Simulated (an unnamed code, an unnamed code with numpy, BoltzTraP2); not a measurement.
# Strain and the band edges of Rb3SeBr (invented, antiperovskite type), part 2 of 2

What does a small strain do to the gap and valleys of Rb3SeBr (invented, antiperovskite type)? The cell was relaxed beforehand at this level; its volume lies 23.0 % under that of the starting entry.

unnamed code; DFT PBEsol, scalar-relativistic, plane waves, PAW.

So far. Step 6 (Strained cell: along z, +0.5 %): At this level the gap is 1.35 eV on the k-mesh of the self-consistent run, which can miss the band edges. Step 7 (Strained cell: along z, -0.5 %): The run ends at a pressure of 0.05 GPa.

## Step 8: Strained cell: shear along [111], +0.5 %

A shear along [111] gives the trigonal potential and C44.

The cell differs from the one that the last finished run ended in (c 6.383 → 6.415 Å, α 90.0 → 89.4°, β 90.0 → 89.4°, γ 90.0 → 89.4°).

input.yaml reads:

```yaml
crystal:
  lattice:
    - [6.4150028996, 0.0320750145, 0.0320750145]
    - [0.0320750145, 6.4150028996, 0.0320750145]
    - [0.0320750145, 0.0320750145, 6.4150028996]
  atoms:
    - { symbol: Br, position: [0.0, 0.0, 0.0] }
    - { symbol: Se, position: [0.5, 0.5, 0.5] }
    - { symbol: Rb, position: [0.5, 0.5, 0.0] }
    - { symbol: Rb, position: [0.5, 0.0, 0.5] }
    - { symbol: Rb, position: [0.0, 0.5, 0.5] }
kpoints:
  mp_grid: { grid: [4, 4, 4] }
hamiltonian:
  xc: pbesol
scf:
  occupations: { method: gaussian, width: 0.01 }
  n_extra_bands: 9
output:
  forces: true
  stress: true
  eigenvalues: true
  eigenstates: { kpoints: [[0.0, 0.0, 0.0], [0.0, 0.0, 0.0]] }
  write_potential: true
  volumetric_format: npy
```

Launch:

```console
dft run input.yaml --threads 4 --pin off --max-ram 9216MiB --backend cpu --events-out ev --progress --plain --runs-dir out
```

Numbers of over 12 decimals in the logs are rounded to 6 here.

Log:

```text
[...]
Crystal: 5 atoms, lattice volume = 263.972 Å³
Basis set: ecut = 420 eV, 5119 PW (Γ), exchange–correlation on 90×90×90 points (8 copies of the dense FFT grid, shifted against one another)
Bands: 34, of which v1, the nominal top of the filled ones, is band 25 counted from 1 (24 counted from 0)
Symmetry: 12 space group operations
[...]
k-points: 13 of 64
[...]
k-point 0: bands = [... 21 lower, 0.1977, 1.9807, 1.9821, 1.9821, 3.3309, 5.3871, 5.3871, 5.9742, ... 5 higher]
  k-point 1: bands = [... 21 lower, 0.1920, 1.4931, 1.9329, 1.9329, 3.8144, 5.4597, 5.6920, 6.1226, ... 5 higher]
  k-point 2: bands = [... 21 lower, 0.1868, 1.0982, 1.8864, 1.8871, 4.7036, 4.8835, 6.2111, 6.3078, ... 5 higher]
  k-point 12: bands = [... 21 lower, 0.1422, 0.9516, 0.9751, 0.9751, 5.7744, 6.0137, 6.0996, 6.0996, ... 5 higher]
[key lines of the parts left out:]
SCF converged after 6 iterations
Free energy (F): -17817.291746 eV
Fermi energy:    2.656535 eV
P = ⅓ Tr σ = -0.0000 GPa (-0.000 kbar)
```

Wall time 3.3 s (4 threads of Intel Xeon Platinum 8488C (Sapphire Rapids), shared host); peak memory 0.66 GiB.

From the run's Fermi level; bands 1 to 25 are filled. Levels at the listed points:

```tsv
k1	k2	k3	band 23 (eV)	band 24 (eV)	band 25 (eV)	band 26 (eV)	band 27 (eV)	band 28 (eV)
0	0	0	-0.6758	-0.6744	-0.6744	0.6744	2.731	2.731
0	0	0	-0.6758	-0.6744	-0.6744	0.6744	2.731	2.731
```

The run ends at a pressure of 0.00 GPa.

## Step 9: Strained cell: shear along [111], -0.5 %

The opposite sign, so that central differences cancel the even orders.

The cell differs from the one that the last finished run ended in (α 89.4 → 90.6°, β 89.4 → 90.6°, γ 89.4 → 90.6°).

input.yaml: that of step 8 with these lines changed.

```diff
@@ -2,5 +2,5 @@
   lattice:
-    - [6.4150028996, 0.0320750145, 0.0320750145]
-    - [0.0320750145, 6.4150028996, 0.0320750145]
-    - [0.0320750145, 0.0320750145, 6.4150028996]
+    - [6.4150028996, -0.0320750145, -0.0320750145]
+    - [-0.0320750145, 6.4150028996, -0.0320750145]
+    - [-0.0320750145, -0.0320750145, 6.4150028996]
   atoms:
```

Log:

```text
[...]
Crystal: 5 atoms, lattice volume = 263.972 Å³
Basis set: ecut = 420 eV, 5149 PW (Γ), exchange–correlation on 90×90×90 points (8 copies of the dense FFT grid, shifted against one another)
Bands: 34, of which v1, the nominal top of the filled ones, is band 25 counted from 1 (24 counted from 0)
Symmetry: 12 space group operations
[...]
k-points: 13 of 64
[...]
k-point 0: bands = [... 21 lower, 0.1972, 1.9811, 1.9811, 1.9829, 3.3309, 5.3871, 5.3871, 5.9829, ... 5 higher]
  k-point 1: bands = [... 21 lower, 0.1919, 1.4932, 1.9328, 1.9331, 3.8144, 5.4597, 5.6919, 6.1228, ... 5 higher]
  k-point 2: bands = [... 21 lower, 0.1870, 1.0982, 1.8865, 1.8871, 4.7036, 4.8835, 6.2111, 6.3079, ... 5 higher]
  k-point 12: bands = [... 21 lower, 0.1434, 0.9594, 0.9594, 0.9830, 5.7746, 6.0414, 6.0414, 6.1298, ... 5 higher]
[key lines of the parts left out:]
SCF converged after 6 iterations
Free energy (F): -17817.291730 eV
Fermi energy:    2.656903 eV
P = ⅓ Tr σ = -0.0000 GPa (-0.000 kbar)
```

The job ended after 3.5 s (4 threads; peak memory 0.65 GiB).

From the run's Fermi level; bands 1 to 25 are filled. Levels at the listed points:

```tsv
k1	k2	k3	band 23 (eV)	band 24 (eV)	band 25 (eV)	band 26 (eV)	band 27 (eV)	band 28 (eV)
0	0	0	-0.6758	-0.6758	-0.674	0.674	2.73	2.73
0	0	0	-0.6758	-0.6758	-0.674	0.674	2.73	2.73
```

The run ends at a pressure of 0.00 GPa.

## Step 10: Deformation potentials

Levels of different cells share no zero. Differences between bands need none; single edges are taken against the potential at the nuclei and a deep semicore band.

This step: DFT PBEsol, scalar-relativistic, plane waves, PAW (unnamed code with numpy post-processing).

This step gave:

| Item | Value |
| --- | --- |
| bulk modulus | 10.1 GPa |
| conduction volume potential | 0.425 eV, from the deepest semicore band |
| valence volume potential | -0.343 eV, from the deepest semicore band |
| C11 | 28.2 GPa |
| C12 | 1.1 GPa |
| C44 | 2.1 GPa |
| shear deformation potential b | -1.426 eV (Bir-Pikus, valence band at Γ) |
| shear deformation potential d | -0.063 eV (Bir-Pikus, valence band at Γ) |
| effective acoustic potentials | 0.43, 2.43 eV, electrons and holes, as the scattering model takes them: the volume part, with a shear part where a uniaxial potential or b and d were obtained; below cubic symmetry the r.m.s. over the strain directions that were run, each counted once |
| volume deformation potential of the gap | 0.768 eV, dE_gap/dlnV |
| pressure coefficient of the gap | -75.8 meV/GPa |

Central differences at +-0.005; hydro per unit volume strain; trig: xy = yz = xz; mean over a degenerate set; potential at the nuclei: smooth potential under a Gaussian of 0.2 Å, mean over atoms; neither reference gives absolute potentials. Deformation, by row:

```tsv
strain	band	point	kx (Å⁻¹)	ky (Å⁻¹)	kz (Å⁻¹)	dE/d(strain), from the electrostatic potential at the nuclei (eV)	the same from the deepest semicore band (eV)	lowest branch less the mean (eV)	highest branch less the mean (eV)
hydro	conduction	Γ	0	0	0	0.684	0.425	-	-
hydro	valence	Γ	0	0	0	-0.084	-0.343	0	0
zz	conduction	Γ	0	0	0	0.677	0.411	-	-
zz	valence	Γ	0	0	0	-0.085	-0.351	-2.853	1.426
trig	conduction	Γ	0	0	0	0.008	0.006	-	-
trig	valence	Γ	0	0	0	0.003	0.002	-0.217	0.108
```

One per cent more volume, by uniform scaling, moves the gap of 1.35 eV by +8 meV.

## Step 11: What came out

| Property | Result |
| --- | --- |
| bulk modulus | 10.1 GPa |
| conduction volume potential | 0.425 eV, from the deepest semicore band |
| valence volume potential | -0.343 eV, from the deepest semicore band |
| C11 | 28.2 GPa |
| C12 | 1.1 GPa |
| C44 | 2.1 GPa |
| shear deformation potential b | -1.426 eV (Bir-Pikus, valence band at Γ) |
| shear deformation potential d | -0.063 eV (Bir-Pikus, valence band at Γ) |
| effective acoustic potentials | 0.43, 2.43 eV, electrons and holes, as the scattering model takes them: the volume part, with a shear part where a uniaxial potential or b and d were obtained; below cubic symmetry the r.m.s. over the strain directions that were run, each counted once |
| volume deformation potential of the gap | 0.768 eV, dE_gap/dlnV |
| pressure coefficient of the gap | -75.8 meV/GPa |

**Reading.** The gap changes by 0.77 eV per unit of uniform volume strain, and by -76 meV per GPa of hydrostatic pressure. Uniform shrinking of the cell narrows the gap. Differences between bands need no reference. Shifts of a single edge depend on the reference, and neither one used here is absolute. Spin–orbit coupling is left out, which can shift and split bands of the heavier elements. The structure was built on a prototype and is not known to exist; its stability against other structures was not tested. A zone-centre mode is imaginary: this structure is unstable and would distort.

[Launcher and loader lines and one remark on files are left out of these logs.]

[Logs are printed without paths, hosts, clocks, repeated set-up lines and the standing remarks that a program may print on its own settings, such as how far it seeks lower states.]

[Hosts, paths, dates, database ids (printed as entryN), source tags and the programs' standing remarks are cut or masked in the printed files.]
